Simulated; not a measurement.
**Twisted graphene monolayer on bilayer, 13.17° (114 atoms): cheaper and dearer calculations compared**

One fixed geometry of twisted graphene monolayer on bilayer, 13.17° (114 atoms) is solved on a ladder of settings.

Calculated with an electronic-structure code; Kohn-Sham DFT, PBE+D3(BJ), PAW (set soft_2), plane waves.

**1. Set-up**

The cell holds 114 atoms: 114 C. Cell: a = 10.723 Å, b = 10.723 Å, c = 20.690 Å, α = 90.0°, β = 90.0°, γ = 120.0°. It derives from C (graphene). Graphene (a = 2.46 Å) under graphene (a = 2.46 Å), monolayer on bilayer, commensurate cell of 19 unit cells a layer, twist 13.17 deg; facing planes 3.32, 3.37 Å apart as built; 14 Å of vacuum; minimised with a classical potential. Regions: layer 1, 38 atoms (38 C); layer 2, 38 atoms (38 C); layer 3, 38 atoms (38 C). Vacuum lies along c.

What the set-up can't give: Beside vacuum, support functions can miss their usual error bounds without a warning.

**2. Plane-wave single point**

This run is the reference for what follows, at a cutoff of 420 eV.

Contents of input.yaml:

```yaml
crystal:
  lattice:
    - [10.7229, 0.0, 0.0]
    - [-5.36145, 9.2863, 0.0]
    - [0.0, 0.0, 20.69]
  atoms:
    - { symbol: C, position: [0.17544, 0.77193, 0.33641] }
    - { symbol: C, position: [0.19298, 0.64912, 0.33637] }
    - { symbol: C, position: [0.2807, 0.03509, 0.3364] }
    - { symbol: C, position: [0.29825, 0.91228, 0.33636] }
    - { symbol: C, position: [0.12281, 0.14035, 0.33641] }
    - { symbol: C, position: [0.14035, 0.01754, 0.33637] }
    - { symbol: C, position: [0.22807, 0.40351, 0.33641] }
    - { symbol: C, position: [0.24561, 0.2807, 0.33636] }
    - { symbol: C, position: [0.33333, 0.66667, 0.33641] }
    - { symbol: C, position: [0.35088, 0.54386, 0.33637] }
    - { symbol: C, position: [0.4386, 0.92982, 0.3364] }
    - { symbol: C, position: [0.45614, 0.80702, 0.33637] }
    - { symbol: C, position: [0.38596, 0.29825, 0.3364] }
    - { symbol: C, position: [0.40351, 0.17544, 0.33635] }
    - { symbol: C, position: [0.49123, 0.5614, 0.3364] }
    - { symbol: C, position: [0.50877, 0.4386, 0.33635] }
    - { symbol: C, position: [0.59649, 0.82456, 0.33641] }
    - { symbol: C, position: [0.61404, 0.70175, 0.33636] }
    - { symbol: C, position: [0.70175, 0.08772, 0.3364] }
    - { symbol: C, position: [0.7193, 0.96491, 0.33636] }
    - { symbol: C, position: [0.54386, 0.19298, 0.33639] }
    - { symbol: C, position: [0.5614, 0.07018, 0.33635] }
    - { symbol: C, position: [0.64912, 0.45614, 0.33639] }
    - { symbol: C, position: [0.66667, 0.33333, 0.33634] }
    - { symbol: C, position: [0.75439, 0.7193, 0.3364] }
    - { symbol: C, position: [0.77193, 0.59649, 0.33635] }
    - { symbol: C, position: [0.85965, 0.98246, 0.33641] }
    - { symbol: C, position: [0.87719, 0.85965, 0.33637] }
    - { symbol: C, position: [0.80702, 0.35088, 0.33639] }
    - { symbol: C, position: [0.82456, 0.22807, 0.33635] }
    - { symbol: C, position: [0.91228, 0.61404, 0.3364] }
    - { symbol: C, position: [0.92982, 0.49123, 0.33635] }
    - { symbol: C, position: [0.01754, 0.87719, 0.33641] }
    - { symbol: C, position: [0.03509, 0.75439, 0.33636] }
    - { symbol: C, position: [0.96491, 0.24561, 0.3364] }
    - { symbol: C, position: [0.98246, 0.12281, 0.33637] }
    - { symbol: C, position: [0.07018, 0.50877, 0.3364] }
    - { symbol: C, position: [0.08772, 0.38596, 0.33636] }
    - { symbol: C, position: [0.29825, 0.91228, 0.49951] }
    - { symbol: C, position: [0.3158, 0.78947, 0.49947] }
    - { symbol: C, position: [0.40351, 0.17543, 0.49943] }
    - { symbol: C, position: [0.42106, 0.05263, 0.49941] }
    - { symbol: C, position: [0.24561, 0.28069, 0.4995] }
    - { symbol: C, position: [0.26316, 0.15788, 0.49946] }
    - { symbol: C, position: [0.35087, 0.54385, 0.49953] }
    - { symbol: C, position: [0.36842, 0.42104, 0.49944] }
    - { symbol: C, position: [0.45615, 0.80702, 0.49953] }
    - { symbol: C, position: [0.47368, 0.68421, 0.49947] }
    - { symbol: C, position: [0.56142, 0.07018, 0.49944] }
    - { symbol: C, position: [0.57896, 0.94737, 0.49944] }
    - { symbol: C, position: [0.50876, 0.43858, 0.49944] }
    - { symbol: C, position: [0.52632, 0.31578, 0.49935] }
    - { symbol: C, position: [0.61403, 0.70175, 0.49951] }
    - { symbol: C, position: [0.63157, 0.57894, 0.49941] }
    - { symbol: C, position: [0.71931, 0.96492, 0.4995] }
    - { symbol: C, position: [0.73684, 0.8421, 0.49948] }
    - { symbol: C, position: [0.82457, 0.22808, 0.49943] }
    - { symbol: C, position: [0.84212, 0.10527, 0.49946] }
    - { symbol: C, position: [0.66667, 0.33333, 0.49937] }
    - { symbol: C, position: [0.68422, 0.21053, 0.49935] }
    - { symbol: C, position: [0.77192, 0.59649, 0.49943] }
    - { symbol: C, position: [0.78947, 0.47369, 0.49935] }
    - { symbol: C, position: [0.87719, 0.85965, 0.49951] }
    - { symbol: C, position: [0.89473, 0.73684, 0.49946] }
    - { symbol: C, position: [0.98246, 0.12281, 0.49951] }
    - { symbol: C, position: [0.0, 0.0, 0.49951] }
    - { symbol: C, position: [0.92982, 0.49124, 0.49944] }
    - { symbol: C, position: [0.94738, 0.36843, 0.49941] }
    - { symbol: C, position: [0.03509, 0.75439, 0.4995] }
    - { symbol: C, position: [0.05263, 0.63158, 0.49944] }
    - { symbol: C, position: [0.14035, 0.01754, 0.49951] }
    - { symbol: C, position: [0.1579, 0.89473, 0.49948] }
    - { symbol: C, position: [0.08772, 0.38597, 0.49951] }
    - { symbol: C, position: [0.10527, 0.26316, 0.49948] }
    - { symbol: C, position: [0.19298, 0.64913, 0.49953] }
    - { symbol: C, position: [0.21053, 0.52632, 0.49947] }
    - { symbol: C, position: [0.24561, 0.96492, 0.66292] }
    - { symbol: C, position: [0.22807, 0.82456, 0.6629] }
    [... 30 atom lines left out ...]
    - { symbol: C, position: [0.92982, 0.43859, 0.66301] }
    - { symbol: C, position: [0.91227, 0.29823, 0.66299] }
    - { symbol: C, position: [0.08772, 0.70175, 0.66293] }
    - { symbol: C, position: [0.07017, 0.56139, 0.66293] }
    - { symbol: C, position: [0.03508, 0.2807, 0.66292] }
    - { symbol: C, position: [0.01754, 0.14035, 0.66291] }
kpoints:
  mp_grid: { grid: [3, 3, 1] }
hamiltonian:
  xc: pbe
  dispersion: d3bj
scf:
  occupations: { method: fermi_dirac, width: 0.05 }
output:
  forces: true
  populations: true
  dos:
    method: { smearing: { sigma: 0.1 } }
    de: 0.1
    projected:
      site_lists:
        C: [C]
        layer_1: [0, 1, 2, 3, 4, 5, 6, 7, 8, 9, 10, 11, 12, 13, 14, 15, 16, 17, 18, 19, 20, 21, 22, 23, 24, 25, 26, 27, 28, 29, 30, 31, 32, 33, 34, 35, 36, 37]
        layer_2: [38, 39, 40, 41, 42, 43, 44, 45, 46, 47, 48, 49, 50, 51, 52, 53, 54, 55, 56, 57, 58, 59, 60, 61, 62, 63, 64, 65, 66, 67, 68, 69, 70, 71, 72, 73, 74, 75]
        layer_3: [76, 77, 78, 79, 80, 81, 82, 83, 84, 85, 86, 87, 88, 89, 90, 91, 92, 93, 94, 95, 96, 97, 98, 99, 100, 101, 102, 103, 104, 105, 106, 107, 108, 109, 110, 111, 112, 113]
  eigenvalues: true
  write_density: true
  write_potential: true
  volumetric_format: npy
  elf: true
```

On the command line:

```bash
> dft run input.yaml --threads 4 --pin off --max-ram 8192MiB --backend cpu --events-out ev --progress --plain --runs-dir out
```

Numbers of over 12 decimals in the logs are rounded to 6 here.

Log:

```text
Warning: the atoms were moved onto the symmetric positions of the space group found under crystal.symmetry.tolerance 1.0e-5 (fractional; no operation is sought that the atoms, as they stand in a round, miss by more than twice it, and no atom is moved by as much as it), and the run uses the moved positions. [...]
Engine: dft, x86_64-unknown-linux-gnu
Pseudopotentials: kind: paw
Pseudopotential: C, paw, valence charge 4, recommended cutoff 420 eV (normal), C.paw
[... 5 lines on functional and potentials left out ...]
Crystal: 114 atoms, lattice volume = 2060.229 Å³
Basis set: ecut = 420 eV, 40179 PW (Γ), exchange–correlation on 144×144×288 points (8 copies of the dense FFT grid, shifted against one another)
Bands: 342, of which v1, the nominal top of the filled ones, is band 228 counted from 1 (227 counted from 0)
Symmetry: 3 space group operations
Space group: P3 (ITA 143), of the structure as read, at distance tolerance 1.3e-4 Å
k-points: 3 of 9 (time reversal used)
[... 3 lines on functional and potentials left out ...]
Initial density: superposition of atomic densities (neutral atoms: chi_scale 0, normalization atom), corrected by the library's trained network
Initial wavefunctions: pseudopotential atomic-orbital guess
Functional: x = pbe(κ = 0.804, μ = 0.219515), c = pbe(β = 0.066725)
SCF iter   1: F=—  HF=-28621.097087 eV  |F-HF|=—  |Δ(HF+E_count)|=         —  Δρ=2.40e-3  dr2=1.35e-1  ethr=1.77e-3  ⟨swp⟩=9.0  Hψ=5975  notcnv=0  defer=234
preconditioner: auto → LDOS  [metal: Δε(μ)=0.043 eV  Ē_g=15.309 eV  σ=0.050 eV  W_gap=0.21  n_scr=336 (ndim 8)  ℏωp=17.5 eV  f_vac=0.504  D(μ)=8.60/eV (n_scr^D=22)  β→1.0]
SCF iter   2: F=—  HF=-28621.093026 eV  |F-HF|=—  |Δ(HF+E_count)|=   4.06e-3  Δρ=9.10e-4  dr2=3.30e-2  ethr=2.95e-5  ⟨swp⟩=2.0  Hψ=1902  notcnv=0  defer=304
SCF iter   3: F=—  HF=-28621.084413 eV  |F-HF|=—  |Δ(HF+E_count)|=   8.61e-3  Δρ=2.70e-4  dr2=4.91e-3  ethr=7.25e-6  ⟨swp⟩=2.0  Hψ=1339  notcnv=0  defer=304
SCF iter   4: F=—  HF=-28621.083804 eV  |F-HF|=—  |Δ(HF+E_count)|=   6.10e-4  Δρ=6.85e-5  dr2=8.52e-5  ethr=1.08e-6  ⟨swp⟩=2.0  Hψ=1238  notcnv=0  defer=304
SCF iter   5: F=—  HF=-28621.085501 eV  |F-HF|=—  |Δ(HF+E_count)|=   1.70e-3  Δρ=4.14e-5  dr2=3.51e-5  ethr=1.87e-8  ⟨swp⟩=2.0  Hψ=1712  notcnv=0  defer=304
SCF iter   6: F=—  HF=-28621.085505 eV  |F-HF|=—  |Δ(HF+E_count)|=   4.76e-6  Δρ=5.85e-6  dr2=6.32e-7  ethr=7.70e-9  ⟨swp⟩=2.0  Hψ=1401  notcnv=0  defer=304
SCF iter   7: F=—  HF=-28621.085508 eV  |F-HF|=—  |Δ(HF+E_count)|=   2.99e-6  Δρ=2.41e-6  dr2=1.05e-7  ethr=2.19e-11  ⟨swp⟩=39.3  Hψ=12897  notcnv=0
SCF iter   8: F=-28621.085510 eV  HF=-28621.085510 eV  |F-HF|=1.05e-7  |Δ(HF+E_count)|=   1.39e-6  Δρ=6.91e-7  dr2=9.31e-9  ethr=2.19e-11  ⟨swp⟩=18.3  Hψ=7541  notcnv=0
SCF 1 converged in 8 iterations: F = -28621.085510 eV  dr2 = 9.31e-9
  greatest PAW one-centre occupation: 0.674 electrons in one spin orbital (limit 2), on the C atom at site 70 (counted from 0), in its partial waves of l = 0
WARN: The output density's exchange-correlation potential varies sharply where the density is thin. Do not read a vacuum level from v_tot or v_xc, or from such a field of the output density. On a cell that repeats whose density bears no net charge and no dipole along the vacuum's axis use v_es (v_loc + v_h of the components); [...]
SCF converged after 8 iterations
Free energy (F): -28621.085510 eV
Harris-Foulkes:  -28621.085510 eV  (|F-HF|=1.05e-7)
Internal energy: -28621.023494 eV  (E = F + TS)
E sigma→0 (E₀):  -28621.054502 eV
Entropy (-TS):   -0.062016 eV (-0.544 meV/atom)
Fermi energy:    1.226004 eV
--- Per-component energies (eV) ---
  E_band       = -3611.062528
  E_kinetic    = 10385.295509
  E_local      = -202703.377019  (includes V_loc(G=0)·N_el)
  E_nonlocal   = 3117.712405
  E_hartree    = 96575.006979
  E_xc         = -5477.844556
  E_vxc        = -6782.497153  (∫ρ·V_xc dr)
  E_paw        = -11327.359578  (= ΣΔE_a)
  E_vpaw       = -778.217420  (= ΣTr[D̂ρ^β])
  E_aug_tail   = 0.000868  (compensation charges beyond the density's cutoff)
  E_ewald      = 80824.473974
  E_disp       = -14.932076  (pairwise vdW)
  E_smearing   = -0.062016  (= −TS)
  E_closure    = 0.000000  (closes the sum)
  Σ components = -28621.085510   (vs F -28621.085510, Δ=0.00e0)
--- Forces (eV/Å), atoms counted from 1 ---
  atom   1  C     -0.00004854     0.00124084    -0.02621271
  atom   2  C      0.00079309     0.00140353     0.02524182
  atom   3  C      0.00221643    -0.00063309    -0.02502259
  atom   4  C      0.00006034    -0.00138502     0.02712574
  atom   5  C     -0.00198733    -0.00035686    -0.02512566
  atom   6  C     -0.00107771     0.00058180     0.02602469
  atom   7  C     -0.00105033    -0.00066245    -0.02621271
  atom   8  C      0.00293699     0.00093931     0.02857828
  atom   9  C      0.00000000    -0.00000000    -0.02358503
  atom  10  C     -0.00161204    -0.00001493     0.02524182
  atom  11  C     -0.00097506     0.00166905    -0.02471392
  atom  12  C      0.00081895    -0.00138860     0.02524182
  atom  13  C      0.00055409    -0.00012906    -0.02724874
  atom  14  C     -0.00026414    -0.00042510     0.02819427
[...]
atom 113  C     -0.01524104    -0.00489658     0.01275626
  atom 114  C      0.00959258    -0.00305812     0.00233445
  max |Σ_I F_I| component: 4.20e-4 eV/Å
--- Band table (eV) ---
  k-point 0: bands = ["-18.4228", "-18.3293", "-18.2210", "-17.1771", [... 326 levels ...], "9.3396", "9.3412", "9.3466", "9.3468", "9.3468", "9.6169", "9.6169", "9.6358", "9.6358", "9.6496", "9.6496", "9.7267"]
  k-point 1: bands = ["-18.2833", "-18.1907", "-18.0833", "-17.8661", [... 326 levels ...], "9.7276", "9.7296", "9.7398", "9.7481", "9.8050", "9.8282", "9.8331", "9.8387", "9.8601", "9.8668", "9.8787", "9.8994"]
  k-point 2: bands = ["-18.0059", "-18.0059", "-18.0031", "-17.9148", [... 326 levels ...], "9.5989", "9.5993", "9.5993", "9.6493", "9.6494", "9.6499", "9.6740", "9.6748", "9.6759", "9.7055", "9.7097", "9.7190"]
--- Löwdin populations: 114 sites ---
  site symbol       q [e]
     0      C      3.9621
     1      C      3.9592
     2      C      3.9621
[...]
113      C      3.9596
  spilling = 0.009384 (of n_electrons = 456.000000)
```

The job ended after 2.1 min (4 threads of Intel Xeon Platinum 8488C (Sapphire Rapids), shared host; peak memory 6.2 GiB; 7.9 min of CPU time).

The program notes that it cut back its work space to fit the memory limit, positions were snapped to a detected symmetry and the exchange-correlation potential is rough where the density is thin.

Read from the output:

- free energy: -28621.0855 eV
- free energy per atom: -251.0622 eV/atom
- SCF cycles: 8
- r.m.s. force component: 0.01546 eV/Å
- longest force: 0.05645 eV/Å
- Fermi energy: 1.226 eV
- levels partly filled by over 2 per cent: 4
- potential in mid-vacuum, over the Fermi level: 4.271 eV
- potential 4.5 Å over the upper face: 4.275 eV
- potential 4.5 Å under the lower face: 4.267 eV
- spilling of the projection: 0.009384

The r.m.s. force component of 0.015 eV/Å sets the scale for the differences below.

**3. Support functions low**

The cell is solved in localised support functions. The level low gives here a grid of 48×48×96 points and a radius of 3.48 Å.

This step: Kohn-Sham DFT, PBE+D3(BJ), PAW (set soft_2), localised support functions (low).

input.yaml, the sections that differ from step 2:

```yaml
scf:
  occupations: { method: fermi_dirac, width: 0.05 }
  eigensolver: { kind: { support_functions: { accuracy: low } } }
  mixing: { beta: 0.4 }
  max_iter: 150
output:
  forces: true
  eigenvalues: true
# crystal, kpoints, hamiltonian: as in step 2
```

Log:

```text
Warning: scf.eigensolver.kind.support_functions: disabling space-group detection — the functions' gradient is summed over unrotated k-points, so no spatial operation reduces the k-mesh or symmetrises the density; time reversal is kept, so that k and −k are solved as one point where they differ and the mesh holds both, and exact exchange and, on two spinor components, a DFT+U term hold to it where the run has them: [...]
settings of this run that can trade accuracy for cost: scf.eigensolver.kind.support_functions; scf.eigensolver.kind.support_functions.accuracy: low [...]
[...]
Crystal: 114 atoms, lattice volume = 2060.229 Å³
Basis set: ecut = 420 eV, 40179 PW (Γ), exchange–correlation on 144×144×288 points (8 copies of the dense FFT grid, shifted against one another)
Bands: 274, of which v1, the nominal top of the filled ones, is band 228 counted from 1 (227 counted from 0)
Symmetry: 1 space group operations
k-points: 5 of 9 (time reversal used)
[...]
Eigensolver: Support functions (low, 48×48×96 points, laid for a spacing of at most 0.228497 Å, radius 3.476609 Å, 57 sites without an atom, 1 species' potentials softened for the grid, 1 wholly corrected for its errors in the mean over positions, 1 with the egg-box correction, energy correction by stochastic trace)
[...]
SCF iter   1: F=—  HF=-28646.141680 eV  |F-HF|=—  |Δ(HF+E_count)|=         —  Δρ=7.49e-2  dr2=1.12e2  ethr=1.00e-1
[...]
SCF iter  10: F=—  HF=-28621.513586 eV  |F-HF|=—  |Δ(HF+E_count)|=   1.25e-3  Δρ=4.82e-5  dr2=3.65e-5  ethr=4.50e-8  κ⁻¹=7.3e-8(r=7)
SCF iter  11: F=-28621.514514 eV  HF=-28621.514511 eV  |F-HF|=3.72e-6  |Δ(HF+E_count)|=   9.25e-4  Δρ=1.94e-5  dr2=4.19e-6  ethr=8.01e-9
SCF 1 converged in 11 iterations: F = -28621.522036 eV  dr2 = 4.19e-6
[...]
SCF converged after 11 iterations
Stability not checked: this state was not tested for a lower state beside it, because the mixer in use, unlike msr1, does not test its closes by its own steps (another_mixer; see scf.mixing.algorithm and scf.lower_state_search)
Free energy (F): -28621.522036 eV
[...]
Internal energy: -28621.460024 eV  (E = F + TS)
E sigma→0 (E₀):  -28621.491030 eV
Entropy (-TS):   -0.062012 eV (-0.544 meV/atom)
Fermi energy:    1.225682 eV
[...]
Σ components = -28621.522036   (vs F -28621.522036, Δ=0.00e0)
--- Forces (eV/Å), atoms counted from 1 ---
  atom   1  C     -0.00048954     0.00037768    -0.02642034
  atom   2  C      0.00023129     0.00097491     0.02511742
  atom   3  C      0.00346668    -0.00224170    -0.02546287
  atom   4  C     -0.00178172     0.00061167     0.02686981
[...]
atom 114  C      0.00929260    -0.00187427     0.00258355
  max |Σ_I F_I| component: 2.60e-3 eV/Å
--- Band table (eV; the first three rows and the last of 5) ---
[...]
```

It took 2.3 min on 4 threads; peak memory 3.8 GiB.

The program notes that the band table was not solved further than the SCF left it and it switched symmetry off.

Keys that differ from the reference: support_functions.accuracy = "low", scf.max_iter = 150 and scf.mixing.beta = 0.4.

Forces differ from the reference by 1.6 meV/Å r.m.s.; the energy by -3.8 meV/atom.

**4. Γ point alone**

Dropping to Γ tests how far the cell itself samples the zone.

This step: Kohn-Sham DFT, PBE+D3(BJ), PAW (set soft_2), plane waves.

Contents of input.yaml:

```yaml
crystal:
  lattice:
    - [10.7229, 0.0, 0.0]
    - [-5.36145, 9.2863, 0.0]
    - [0.0, 0.0, 20.69]
  atoms:
    [... the 114 atom lines of step 2 ...]
kpoints:
  mp_grid: { grid: [1, 1, 1] }
hamiltonian:
  xc: pbe
  dispersion: d3bj
scf:
  occupations: { method: fermi_dirac, width: 0.05 }
output:
  forces: true
  populations: true
  dos:
    method: { smearing: { sigma: 0.1 } }
    de: 0.1
    projected:
      site_lists:
        C: [C]
        layer_1: [0, 1, 2, 3, 4, 5, 6, 7, 8, 9, 10, 11, 12, 13, 14, 15, 16, 17, 18, 19, 20, 21, 22, 23, 24, 25, 26, 27, 28, 29, 30, 31, 32, 33, 34, 35, 36, 37]
        layer_2: [38, 39, 40, 41, 42, 43, 44, 45, 46, 47, 48, 49, 50, 51, 52, 53, 54, 55, 56, 57, 58, 59, 60, 61, 62, 63, 64, 65, 66, 67, 68, 69, 70, 71, 72, 73, 74, 75]
        layer_3: [76, 77, 78, 79, 80, 81, 82, 83, 84, 85, 86, 87, 88, 89, 90, 91, 92, 93, 94, 95, 96, 97, 98, 99, 100, 101, 102, 103, 104, 105, 106, 107, 108, 109, 110, 111, 112, 113]
  eigenvalues: true
```

Log:

```text
[...]
Crystal: 114 atoms, lattice volume = 2060.229 Å³
Basis set: ecut = 420 eV, 40179 PW (Γ), exchange–correlation on 144×144×288 points (8 copies of the dense FFT grid, shifted against one another)
Bands: 342, of which v1, the nominal top of the filled ones, is band 228 counted from 1 (227 counted from 0)
Symmetry: 3 space group operations
[...]
k-points: 1
[...]
SCF iter   1: F=—  HF=-28626.828317 eV  |F-HF|=—  |Δ(HF+E_count)|=         —  Δρ=2.32e-3  dr2=9.78e-2  ethr=1.77e-3  ⟨swp⟩=13.0  Hψ=2480  notcnv=0  defer=64
[...]
SCF iter   9: F=-28626.844378 eV  HF=-28626.844378 eV  |F-HF|=8.59e-10  |Δ(HF+E_count)|=   3.16e-7  Δρ=1.98e-7  dr2=5.83e-10  ethr=2.24e-12  ⟨swp⟩=9.0  Hψ=1389  notcnv=0
SCF 1 converged in 9 iterations: F = -28626.844378 eV  dr2 = 5.83e-10
[...]
SCF converged after 9 iterations
an eigenvalue changed by more than its tolerance at an iteration that met the thresholds in force, so the SCF went on 1 time: the last check found none over its tolerance
Free energy (F): -28626.844378 eV
[...]
Internal energy: -28626.844378 eV  (E = F + TS)
E sigma→0 (E₀):  -28626.844378 eV
Fermi energy:    1.306535 eV
[...]
--- Forces (eV/Å), atoms counted from 1 ---
  atom   1  C     -0.00059674     0.00078222    -0.03834666
  atom   2  C      0.00106056     0.00173960    -0.00800573
  atom   3  C      0.00227965    -0.00098871    -0.03709271
  atom   4  C      0.00012744    -0.00087290    -0.00632564
  atom   5  C     -0.00149556    -0.00059118    -0.03718758
  atom   6  C     -0.00132280     0.00119695    -0.00760316
  atom   7  C     -0.00037905    -0.00090791    -0.03834666
  atom   8  C      0.00191007     0.00133195    -0.00498626
  atom   9  C     -0.00000000    -0.00000000    -0.03569511
  atom  10  C     -0.00203682     0.00004867    -0.00800573
  atom  11  C     -0.00116836     0.00201140    -0.03679954
  atom  12  C      0.00097626    -0.00178827    -0.00800573
  atom  13  C      0.00124890    -0.00050029    -0.03940512
  atom  14  C     -0.00093863     0.00014530    -0.00593847
[...]
atom 113  C     -0.01750622    -0.00518643     0.02890673
  atom 114  C      0.01187623    -0.00126194     0.02022719
  max |Σ_I F_I| component: 9.44e-6 eV/Å
--- Band table (eV) ---
[...]
--- Löwdin populations: 114 sites ---
  site symbol       q [e]
     0      C      3.9618
     1      C      3.9598
     2      C      3.9618
[...]
113      C      3.9599
  spilling = 0.009468 (of n_electrons = 456.000000)
```

The job ended after 22 s (4 threads; peak memory 2.2 GiB).

Forces differ from the reference by 11 meV/Å r.m.s.; the energy by -51 meV/atom. The setting is coarser than the default on purpose.

(Part 1 of 2 ends here.)

[Logs are printed without paths, hosts, clocks, repeated set-up lines and the standing remarks that a program may print on its own settings, such as how far it seeks lower states.]

[Hosts, paths, dates, database ids (printed as entryN), source tags and the programs' standing remarks are cut or masked in the printed files.]
